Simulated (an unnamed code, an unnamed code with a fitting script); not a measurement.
# AlN (F-43m): converging an RPA energy, part 3 of 4

Wanted: convergence and cost of the RPA correlation energy of AlN (F-43m).

unnamed code; EXX+RPA on LDA, plane waves, norm-conserving pseudopotentials.

So far. Step 17 (Long-wave term, 4×4×4 mesh, cutoffs to 160 eV, 100 …): Extrapolated from these cutoffs, the correlation energy is -6.50 eV per atom (fit error 0.03); such a limit moves with the range of cutoffs. Step 18 (Response cutoff, 4×4×4 mesh, cutoffs to 340 eV, 296 …): Extrapolated from these cutoffs, the correlation energy is -6.76 eV per atom (fit error 0.00); such a limit moves with the range of cutoffs.

## Step 19: Response cutoff, 4×4×4 mesh, cutoffs to 340 eV, 311 empty bands, volume +5 %

input.yaml

```yaml
crystal:
  lattice:
    - [0.0, 2.2198030977, 2.2198030977]
    - [2.2198030977, 0.0, 2.2198030977]
    - [2.2198030977, 2.2198030977, 0.0]
  atoms:
    - { symbol: Al, position: [0.0, 0.0, 0.0] }
    - { symbol: "N", position: [0.25, 0.25, 0.25] }
kpoints:
  mp_grid: { grid: [4, 4, 4] }
hamiltonian:
  xc: lda
  pseudopotentials: { kind: nc, xc_functional: pbe }
scf:
  occupations: { method: fixed }
  lower_state_search: "off"
  convergence: { dr2_threshold: 1.0e-09 }
output:
  rpa_energy:
    ecut_chi_ladder: [204, 238, 272, 306, 340]
    long_wavelength: optical_limit
    n_empty_bands: 311
basis:
  ecutwfc: 1240.0
  xc_grid: 3
```

Run with:

```console
dft run input.yaml --threads 8 --pin off --max-ram 18432MiB --backend cpu --events-out ev --progress --plain --runs-dir out
```

The log of the run:

```text
[...]
Crystal: 2 atoms, lattice volume = 21.876 Å³
Basis set: ecut = 1240 eV, 2109 PW (Γ), exchange–correlation on 120×120×120 points (27 copies of the dense FFT grid, shifted against one another)
Bands: 8, of which v1, the nominal top of the filled ones, is band 4 counted from 1 (3 counted from 0)
Symmetry: 24 space group operations
[...]
k-points: 8 of 64 (time reversal used)
[...]
( 0.0000,  0.2500, -0.2500)    1.00074     0.204586           0.204473   0.119018
    ( 0.0000,  0.2500,  0.5000)    1.17347     0.258013           0.257856   0.157800
    ( 0.0000,  0.0000,  0.5000)    1.22565     0.270028           0.269856   0.167460
    ( 0.0000,  0.5000,  0.5000)    1.41526     0.330683           0.330449   0.215895
  core–valence xc dropped  : E_EXX =      -316.446423 eV   E_EXX+RPA =      -330.002590 eV
  core–valence xc semilocal: E_EXX =      -451.955546 eV   E_EXX+RPA =      -465.511713 eV
[key lines of the parts left out:]
SCF converged after 7 iterations
Free energy (F): -459.816745 eV
Fermi energy:    6.238180 eV
```

It took 18 s on 8 threads of Arm Neoverse V1, shared host; peak memory 2.4 GiB.

This step gave:

```yaml
exact_exchange_energy: -84.2320 eV
rpa_correlation_energy: -13.56 eV
```

Extrapolated from these cutoffs, the correlation energy is -6.78 eV per atom (fit error 0.00); such a limit moves with the range of cutoffs.

## Step 20: Bands, 4×4×4 mesh, cutoffs to 160 eV, 231 empty bands

input.yaml, the sections that differ from step 19:

```yaml
crystal:
  lattice:
    - [0.0, 2.18399356, 2.18399356]
    - [2.18399356, 0.0, 2.18399356]
    - [2.18399356, 2.18399356, 0.0]
  atoms:
    - { symbol: Al, position: [0.0, 0.0, 0.0] }
    - { symbol: "N", position: [0.25, 0.25, 0.25] }
output:
  rpa_energy:
    ecut_chi_ladder: [96, 112, 128, 144, 160]
    long_wavelength: optical_limit
    n_empty_bands: 231
# kpoints, hamiltonian, scf, basis: as in step 19
```

The log of the run:

```text
[...]
Crystal: 2 atoms, lattice volume = 20.835 Å³
Basis set: ecut = 1240 eV, 2085 PW (Γ), exchange–correlation on 108×108×108 points (27 copies of the dense FFT grid, shifted against one another)
Bands: 8, of which v1, the nominal top of the filled ones, is band 4 counted from 1 (3 counted from 0)
Symmetry: 24 space group operations
[...]
k-points: 8 of 64 (time reversal used)
[...]
( 0.0000,  0.2500, -0.2500)    1.01715     0.205011           0.204844   0.119996
    ( 0.0000,  0.2500,  0.5000)    1.19271     0.258621           0.258389   0.159077
    ( 0.0000,  0.0000,  0.5000)    1.24574     0.270933           0.270679   0.168874
    ( 0.0000,  0.5000,  0.5000)    1.43846     0.331536           0.331190   0.217629
  core–valence xc dropped  : E_EXX =      -316.421021 eV   E_EXX+RPA =      -329.422056 eV
  core–valence xc semilocal: E_EXX =      -452.064467 eV   E_EXX+RPA =      -465.065501 eV
[key lines of the parts left out:]
SCF converged after 7 iterations
Free energy (F): -459.865858 eV
Fermi energy:    6.735213 eV
```

It took 8.8 s on 8 threads; peak memory 1.6 GiB.

This step gave:

* exact exchange energy: -85.0861 eV
* RPA correlation energy: -13.00 eV

Extrapolated from these cutoffs, the correlation energy is -6.50 eV per atom (fit error 0.04); such a limit moves with the range of cutoffs.

## Step 21: Bands, 4×4×4 mesh, cutoffs to 160 eV, 242 empty bands, volume +5 %

input.yaml, the sections that differ from step 20:

```yaml
crystal:
  lattice:
    - [0.0, 2.2198030977, 2.2198030977]
    - [2.2198030977, 0.0, 2.2198030977]
    - [2.2198030977, 2.2198030977, 0.0]
  atoms:
    - { symbol: Al, position: [0.0, 0.0, 0.0] }
    - { symbol: "N", position: [0.25, 0.25, 0.25] }
output:
  rpa_energy:
    ecut_chi_ladder: [96, 112, 128, 144, 160]
    long_wavelength: optical_limit
    n_empty_bands: 242
# kpoints, hamiltonian, scf, basis: as in step 20
```

The log of the run:

```text
[...]
Crystal: 2 atoms, lattice volume = 21.876 Å³
Basis set: ecut = 1240 eV, 2109 PW (Γ), exchange–correlation on 120×120×120 points (27 copies of the dense FFT grid, shifted against one another)
Bands: 8, of which v1, the nominal top of the filled ones, is band 4 counted from 1 (3 counted from 0)
Symmetry: 24 space group operations
[...]
k-points: 8 of 64 (time reversal used)
[...]
( 0.0000,  0.2500, -0.2500)    1.00074     0.204586           0.204427   0.119074
    ( 0.0000,  0.2500,  0.5000)    1.17347     0.258013           0.257791   0.157871
    ( 0.0000,  0.0000,  0.5000)    1.22565     0.270028           0.269785   0.167529
    ( 0.0000,  0.5000,  0.5000)    1.41526     0.330683           0.330351   0.216013
  core–valence xc dropped  : E_EXX =      -316.446423 eV   E_EXX+RPA =      -329.514771 eV
  core–valence xc semilocal: E_EXX =      -451.955546 eV   E_EXX+RPA =      -465.023894 eV
[key lines of the parts left out:]
SCF converged after 7 iterations
Free energy (F): -459.816745 eV
Fermi energy:    6.238180 eV
```

Wall time 10 s (8 threads); peak memory 1.7 GiB.

Numbers from this step:

- exact exchange energy: -84.2320 eV
- RPA correlation energy: -13.07 eV

Extrapolated from these cutoffs, the correlation energy is -6.53 eV per atom (fit error 0.03); such a limit moves with the range of cutoffs.

## Step 22: Wavefunction cutoff, 4×4×4 mesh, cutoffs to 160 eV, 95 empty bands

input.yaml, the sections that differ from step 21:

```yaml
crystal:
  lattice:
    - [0.0, 2.18399356, 2.18399356]
    - [2.18399356, 0.0, 2.18399356]
    - [2.18399356, 2.18399356, 0.0]
  atoms:
    - { symbol: Al, position: [0.0, 0.0, 0.0] }
    - { symbol: "N", position: [0.25, 0.25, 0.25] }
output:
  rpa_energy:
    ecut_chi_ladder: [96, 112, 128, 144, 160]
    long_wavelength: optical_limit
    n_empty_bands: 95
basis:
  ecutwfc: 868
  xc_grid: 3
# kpoints, hamiltonian, scf: as in step 21
```

The log of the run:

```text
Warning: basis.ecutwfc = 868 eV is below the records' recommended 1240 eV, and the density's cutoff is lower with it unless basis.ecutrho_ratio is high enough to keep the records' density cutoff: compare with a run at a higher cutoff
[...]
Crystal: 2 atoms, lattice volume = 20.835 Å³
Basis set: ecut = 868 eV, 1243 PW (Γ), exchange–correlation on 90×90×90 points (27 copies of the dense FFT grid, shifted against one another)
[...]
( 0.0000,  0.2500, -0.2500)    1.01715     0.205186           0.204521   0.120058
    ( 0.0000,  0.2500,  0.5000)    1.19271     0.258805           0.257873   0.159152
    ( 0.0000,  0.0000,  0.5000)    1.24574     0.271105           0.270072   0.168949
    ( 0.0000,  0.5000,  0.5000)    1.43846     0.331705           0.330306   0.217717
  core–valence xc dropped  : E_EXX =      -316.322501 eV   E_EXX+RPA =      -329.314678 eV
  core–valence xc semilocal: E_EXX =      -451.914576 eV   E_EXX+RPA =      -464.906753 eV
[key lines of the parts left out:]
SCF converged after 7 iterations
Free energy (F): -459.713815 eV
Fermi energy:    6.738085 eV
```

The job ended after 2.1 s (8 threads; peak memory 0.53 GiB).

Numbers from this step:

| Quantity | Value |
| --- | --- |
| exact exchange energy | -85.0672 eV |
| RPA correlation energy | -12.99 eV |

Extrapolated from these cutoffs, the correlation energy is -6.50 eV per atom (fit error 0.04); such a limit moves with the range of cutoffs.

## Step 23: Wavefunction cutoff, 4×4×4 mesh, cutoffs to 160 eV, 100 empty bands, volume +5 %

input.yaml, the sections that differ from step 22:

```yaml
crystal:
  lattice:
    - [0.0, 2.2198030977, 2.2198030977]
    - [2.2198030977, 0.0, 2.2198030977]
    - [2.2198030977, 2.2198030977, 0.0]
  atoms:
    - { symbol: Al, position: [0.0, 0.0, 0.0] }
    - { symbol: "N", position: [0.25, 0.25, 0.25] }
output:
  rpa_energy:
    ecut_chi_ladder: [96, 112, 128, 144, 160]
    long_wavelength: optical_limit
    n_empty_bands: 100
# kpoints, hamiltonian, scf, basis: as in step 22
```

The log of the run:

```text
[...]
Crystal: 2 atoms, lattice volume = 21.876 Å³
Basis set: ecut = 868 eV, 1243 PW (Γ), exchange–correlation on 96×96×96 points (27 copies of the dense FFT grid, shifted against one another)
Bands: 8, of which v1, the nominal top of the filled ones, is band 4 counted from 1 (3 counted from 0)
Symmetry: 24 space group operations
[...]
k-points: 8 of 64 (time reversal used)
[...]
( 0.0000,  0.2500, -0.2500)    1.00074     0.204766           0.204129   0.119138
    ( 0.0000,  0.2500,  0.5000)    1.17347     0.258205           0.257311   0.157950
    ( 0.0000,  0.0000,  0.5000)    1.22565     0.270210           0.269217   0.167608
    ( 0.0000,  0.5000,  0.5000)    1.41526     0.330866           0.329522   0.216109
  core–valence xc dropped  : E_EXX =      -316.351602 eV   E_EXX+RPA =      -329.411401 eV
  core–valence xc semilocal: E_EXX =      -451.810622 eV   E_EXX+RPA =      -464.870421 eV
[key lines of the parts left out:]
SCF converged after 7 iterations
Free energy (F): -459.670063 eV
Fermi energy:    6.253281 eV
```

Run time: 2.4 s. Hardware: 8 threads; peak memory 0.56 GiB; 14 s of CPU time.

This step gave:

| Property | Result |
| --- | --- |
| exact exchange energy | -84.2126 eV |
| RPA correlation energy | -13.06 eV |

Extrapolated from these cutoffs, the correlation energy is -6.53 eV per atom (fit error 0.03); such a limit moves with the range of cutoffs.

## Step 24: Pair-density box, 4×4×4 mesh, cutoffs to 160 eV, 95 empty bands

input.yaml, the sections that differ from step 23:

```yaml
crystal:
  lattice:
    - [0.0, 2.18399356, 2.18399356]
    - [2.18399356, 0.0, 2.18399356]
    - [2.18399356, 2.18399356, 0.0]
  atoms:
    - { symbol: Al, position: [0.0, 0.0, 0.0] }
    - { symbol: "N", position: [0.25, 0.25, 0.25] }
output:
  rpa_energy:
    ecut_chi_ladder: [96, 112, 128, 144, 160]
    long_wavelength: optical_limit
    n_empty_bands: 95
    ecutfock_ratio: 2
basis:
  ecutwfc: 1240.0
  xc_grid: 3
# kpoints, hamiltonian, scf: as in step 23
```

The log of the run:

```text
[...]
Crystal: 2 atoms, lattice volume = 20.835 Å³
Basis set: ecut = 1240 eV, 2085 PW (Γ), exchange–correlation on 108×108×108 points (27 copies of the dense FFT grid, shifted against one another)
Bands: 8, of which v1, the nominal top of the filled ones, is band 4 counted from 1 (3 counted from 0)
Symmetry: 24 space group operations
[...]
k-points: 8 of 64 (time reversal used)
[...]
( 0.0000,  0.2500, -0.2500)    1.01715     0.205011           0.204361   0.119996
    ( 0.0000,  0.2500,  0.5000)    1.19271     0.258621           0.257707   0.159077
    ( 0.0000,  0.0000,  0.5000)    1.24574     0.270933           0.269919   0.168874
    ( 0.0000,  0.5000,  0.5000)    1.43846     0.331536           0.330158   0.217629
  core–valence xc dropped  : E_EXX =      -316.421022 eV   E_EXX+RPA =      -329.422204 eV
  core–valence xc semilocal: E_EXX =      -452.064467 eV   E_EXX+RPA =      -465.065649 eV
[key lines of the parts left out:]
SCF converged after 7 iterations
Free energy (F): -459.865858 eV
Fermi energy:    6.735213 eV
```

The job ended after 3 s (8 threads; peak memory 0.65 GiB; 19 s of CPU time).

This step gave:

| Quantity | Value |
| --- | --- |
| exact exchange energy | -85.0861 eV |
| RPA correlation energy | -13.00 eV |

Extrapolated from these cutoffs, the correlation energy is -6.50 eV per atom (fit error 0.04); such a limit moves with the range of cutoffs.

## Step 25: Pair-density box, 4×4×4 mesh, cutoffs to 160 eV, 100 empty bands, volume +5 %

input.yaml, the sections that differ from step 24:

```yaml
crystal:
  lattice:
    - [0.0, 2.2198030977, 2.2198030977]
    - [2.2198030977, 0.0, 2.2198030977]
    - [2.2198030977, 2.2198030977, 0.0]
  atoms:
    - { symbol: Al, position: [0.0, 0.0, 0.0] }
    - { symbol: "N", position: [0.25, 0.25, 0.25] }
output:
  rpa_energy:
    ecut_chi_ladder: [96, 112, 128, 144, 160]
    long_wavelength: optical_limit
    n_empty_bands: 100
    ecutfock_ratio: 2
# kpoints, hamiltonian, scf, basis: as in step 24
```

The log of the run:

```text
[...]
Crystal: 2 atoms, lattice volume = 21.876 Å³
Basis set: ecut = 1240 eV, 2109 PW (Γ), exchange–correlation on 120×120×120 points (27 copies of the dense FFT grid, shifted against one another)
Bands: 8, of which v1, the nominal top of the filled ones, is band 4 counted from 1 (3 counted from 0)
Symmetry: 24 space group operations
[...]
k-points: 8 of 64 (time reversal used)
[...]
( 0.0000,  0.2500, -0.2500)    1.00074     0.204586           0.203964   0.119074
    ( 0.0000,  0.2500,  0.5000)    1.17347     0.258013           0.257136   0.157871
    ( 0.0000,  0.0000,  0.5000)    1.22565     0.270028           0.269053   0.167529
    ( 0.0000,  0.5000,  0.5000)    1.41526     0.330683           0.329359   0.216013
  core–valence xc dropped  : E_EXX =      -316.446423 eV   E_EXX+RPA =      -329.515234 eV
  core–valence xc semilocal: E_EXX =      -451.955546 eV   E_EXX+RPA =      -465.024357 eV
[key lines of the parts left out:]
SCF converged after 7 iterations
Free energy (F): -459.816745 eV
Fermi energy:    6.238180 eV
```

Elapsed: 3.2 s, on 8 threads; peak memory 0.7 GiB.

Numbers from this step:

- exact exchange energy: -84.2320 eV
- RPA correlation energy: -13.07 eV

Extrapolated from these cutoffs, the correlation energy is -6.53 eV per atom (fit error 0.03); such a limit moves with the range of cutoffs.

## Step 26: k mesh, 6×6×6 mesh, cutoffs to 160 eV, 95 empty bands

input.yaml, the sections that differ from step 25:

```yaml
crystal:
  lattice:
    - [0.0, 2.18399356, 2.18399356]
    - [2.18399356, 0.0, 2.18399356]
    - [2.18399356, 2.18399356, 0.0]
  atoms:
    - { symbol: Al, position: [0.0, 0.0, 0.0] }
    - { symbol: "N", position: [0.25, 0.25, 0.25] }
kpoints:
  mp_grid: { grid: [6, 6, 6] }
output:
  rpa_energy:
    ecut_chi_ladder: [96, 112, 128, 144, 160]
    long_wavelength: optical_limit
    n_empty_bands: 95
# hamiltonian, scf, basis: as in step 25
```

The log of the run:

```text
[...]
Crystal: 2 atoms, lattice volume = 20.835 Å³
Basis set: ecut = 1240 eV, 2085 PW (Γ), exchange–correlation on 108×108×108 points (27 copies of the dense FFT grid, shifted against one another)
Bands: 8, of which v1, the nominal top of the filled ones, is band 4 counted from 1 (3 counted from 0)
Symmetry: 24 space group operations
[...]
k-points: 16 of 216 (time reversal used)
[...]
( 0.0000,  0.1667, -0.1667)    0.67810     0.106397           0.106119   0.056440
    ( 0.0000,  0.1667,  0.3333)    0.79514     0.139056           0.138669   0.076306
    ( 0.0000,  0.0000,  0.3333)    0.83050     0.147474           0.147047   0.082120
    ( 0.0000,  0.3333,  0.3333)    0.95897     0.187571           0.186999   0.108082
  core–valence xc dropped  : E_EXX =      -316.431644 eV   E_EXX+RPA =      -329.459787 eV
  core–valence xc semilocal: E_EXX =      -452.074518 eV   E_EXX+RPA =      -465.102661 eV
[key lines of the parts left out:]
SCF converged after 7 iterations
Free energy (F): -459.904668 eV
Fermi energy:    6.704812 eV
```

Elapsed: 14 s, on 8 threads; peak memory 0.69 GiB; 96 s of CPU time.

Numbers from this step:

```
exact exchange energy  : -85.0061 eV
RPA correlation energy : -13.03 eV
```

Extrapolated from these cutoffs, the correlation energy is -6.51 eV per atom (fit error 0.03); such a limit moves with the range of cutoffs.

## Step 27: k mesh, 6×6×6 mesh, cutoffs to 160 eV, 100 empty bands, volume +5 %

input.yaml, the sections that differ from step 26:

```yaml
crystal:
  lattice:
    - [0.0, 2.2198030977, 2.2198030977]
    - [2.2198030977, 0.0, 2.2198030977]
    - [2.2198030977, 2.2198030977, 0.0]
  atoms:
    - { symbol: Al, position: [0.0, 0.0, 0.0] }
    - { symbol: "N", position: [0.25, 0.25, 0.25] }
output:
  rpa_energy:
    ecut_chi_ladder: [96, 112, 128, 144, 160]
    long_wavelength: optical_limit
    n_empty_bands: 100
# kpoints, hamiltonian, scf, basis: as in step 26
```

The log of the run:

```text
[...]
Crystal: 2 atoms, lattice volume = 21.876 Å³
Basis set: ecut = 1240 eV, 2109 PW (Γ), exchange–correlation on 120×120×120 points (27 copies of the dense FFT grid, shifted against one another)
Bands: 8, of which v1, the nominal top of the filled ones, is band 4 counted from 1 (3 counted from 0)
Symmetry: 24 space group operations
[...]
k-points: 16 of 216 (time reversal used)
[...]
( 0.0000,  0.1667, -0.1667)    0.66716     0.106291           0.106030   0.056006
    ( 0.0000,  0.1667,  0.3333)    0.78231     0.138879           0.138515   0.075719
    ( 0.0000,  0.0000,  0.3333)    0.81710     0.147185           0.146783   0.081482
    ( 0.0000,  0.3333,  0.3333)    0.94350     0.187296           0.186758   0.107266
  core–valence xc dropped  : E_EXX =      -316.456230 eV   E_EXX+RPA =      -329.533462 eV
  core–valence xc semilocal: E_EXX =      -451.965016 eV   E_EXX+RPA =      -465.042248 eV
[key lines of the parts left out:]
SCF converged after 7 iterations
Free energy (F): -459.855323 eV
Fermi energy:    6.207593 eV
```

It took 15 s on 8 threads; peak memory 0.74 GiB.

Numbers from this step:

- exact exchange energy: -84.1516 eV
- RPA correlation energy: -13.08 eV

Extrapolated from these cutoffs, the correlation energy is -6.54 eV per atom (fit error 0.03); such a limit moves with the range of cutoffs.

## Step 28: Wavefunction cutoff, 4×4×4 mesh, cutoffs to 160 eV, 95 empty bands

input.yaml, the sections that differ from step 27:

```yaml
crystal:
  lattice:
    - [0.0, 2.18399356, 2.18399356]
    - [2.18399356, 0.0, 2.18399356]
    - [2.18399356, 2.18399356, 0.0]
  atoms:
    - { symbol: Al, position: [0.0, 0.0, 0.0] }
    - { symbol: "N", position: [0.25, 0.25, 0.25] }
kpoints:
  mp_grid: { grid: [4, 4, 4] }
output:
  rpa_energy:
    ecut_chi_ladder: [96, 112, 128, 144, 160]
    long_wavelength: optical_limit
    n_empty_bands: 95
basis:
  ecutwfc: 1612
  xc_grid: 3
# hamiltonian, scf: as in step 27
```

The log of the run:

```text
[...]
Crystal: 2 atoms, lattice volume = 20.835 Å³
Basis set: ecut = 1612 eV, 3119 PW (Γ), exchange–correlation on 135×135×135 points (27 copies of the dense FFT grid, shifted against one another)
Bands: 8, of which v1, the nominal top of the filled ones, is band 4 counted from 1 (3 counted from 0)
Symmetry: 24 space group operations
[...]
k-points: 8 of 64 (time reversal used)
[...]
( 0.0000,  0.2500, -0.2500)    1.01715     0.205010           0.204360   0.119996
    ( 0.0000,  0.2500,  0.5000)    1.19271     0.258620           0.257706   0.159076
    ( 0.0000,  0.0000,  0.5000)    1.24574     0.270932           0.269918   0.168874
    ( 0.0000,  0.5000,  0.5000)    1.43846     0.331535           0.330157   0.217628
  core–valence xc dropped  : E_EXX =      -316.422962 eV   E_EXX+RPA =      -329.424262 eV
  core–valence xc semilocal: E_EXX =      -452.065082 eV   E_EXX+RPA =      -465.066382 eV
[key lines of the parts left out:]
SCF converged after 8 iterations
Free energy (F): -459.867002 eV
Fermi energy:    6.735134 eV
```

Elapsed: 3.7 s, on 8 threads; peak memory 0.8 GiB; 24 s of CPU time.

Numbers from this step:

| Quantity | Value |
| --- | --- |
| exact exchange energy | -85.0864 eV |
| RPA correlation energy | -13.00 eV |

Extrapolated from these cutoffs, the correlation energy is -6.50 eV per atom (fit error 0.04); such a limit moves with the range of cutoffs.

(Part 3 of 4 ends here.)

[Paths, hosts, dates, memory and timing lines, banners, echoed tables and standing remarks are left out of the program output.]

[Logs are printed without paths, hosts, clocks, repeated set-up lines and the standing remarks that a program may print on its own settings, such as how far it seeks lower states.]

[Runs of the session that timed out or met a known fault of the program may be left out.]

[Hosts, paths, dates, database ids (printed as entryN), source tags and the programs' standing remarks are cut or masked in the printed files.]
